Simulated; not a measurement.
```cif
data_cas
_symmetry_space_group_name_H-M 'P 1'
_symmetry_Int_Tables_number 1
_cell_length_a 4.0234
_cell_length_b 4.0234
_cell_length_c 29.3800
_cell_angle_alpha 90.000
_cell_angle_beta 90.000
_cell_angle_gamma 90.000
_cell_volume 475.60
loop_
_atom_site_label
_atom_site_type_symbol
_atom_site_fract_x
_atom_site_fract_y
_atom_site_fract_z
_atom_site_occupancy
Ca1 Ca 0.50000 0.50000 0.30633 1
S2 S 0.00000 0.00000 0.30633 1
Ca3 Ca 0.00000 0.00000 0.40317 1
S4 S 0.50000 0.50000 0.40317 1
Ca5 Ca 0.50000 0.50000 0.50000 1
S6 S 0.00000 0.00000 0.50000 1
Ca7 Ca 0.00000 0.00000 0.59683 1
S8 S 0.50000 0.50000 0.59683 1
Ca9 Ca 0.50000 0.50000 0.69367 1
S10 S 0.00000 0.00000 0.69367 1
_calc_subject 'Converging the field response of a CaS (001) film'
_calc_method 'plane-wave DFT, PBE, built-in PAW (and 4 further levels or steps)'
_calc_program 'unnamed code'
_calc_settings_of_one_run 'compound CaS, prototype rocksalt, face (001), units 5, setting first choice'
_calc_cost '21 runs, 3.2 min in all on 4 threads of Intel Xeon Platinum 8559C (Emerald Rapids), shared host (the runs of this entry)'
_calc_notes 'The program’s warnings: xc potential rough in thin density. The film is symmetric and its atoms are held, so the dipole is the electronic response to the field alone. Times of a few seconds on a shared host rank the settings only roughly.'
_calc_equivalent_conductor_thickness_first_choice '12.06 Å'
_calc_equivalent_conductor_thickness_cutoff_600_ev '12.06 Å'
_calc_equivalent_conductor_thickness_mesh_1x1 '13.73 Å'
_calc_equivalent_conductor_thickness_mesh_2x2 '12.26 Å'
_calc_equivalent_conductor_thickness_vacuum_26_a '12.06 Å'
_calc_equivalent_conductor_thickness_lda_dft_paw_420_ev '12.15 Å'
_calc_equivalent_conductor_thickness_r2scan_dft_paw_500_ev '11.79 Å'
```

[Logs are printed without paths, hosts, clocks, repeated set-up lines and the standing remarks that a program may print on its own settings, such as how far it seeks lower states.]

[Hosts, paths, dates, database ids (printed as entryN), source tags and the programs' standing remarks are cut or masked in the printed files.]

[Maps of the electrostatic potential energy from the program leave out the sawtooth potential of an applied field or a dipole correction, so their vacuum need not be flat; planar profiles and work functions include it.]
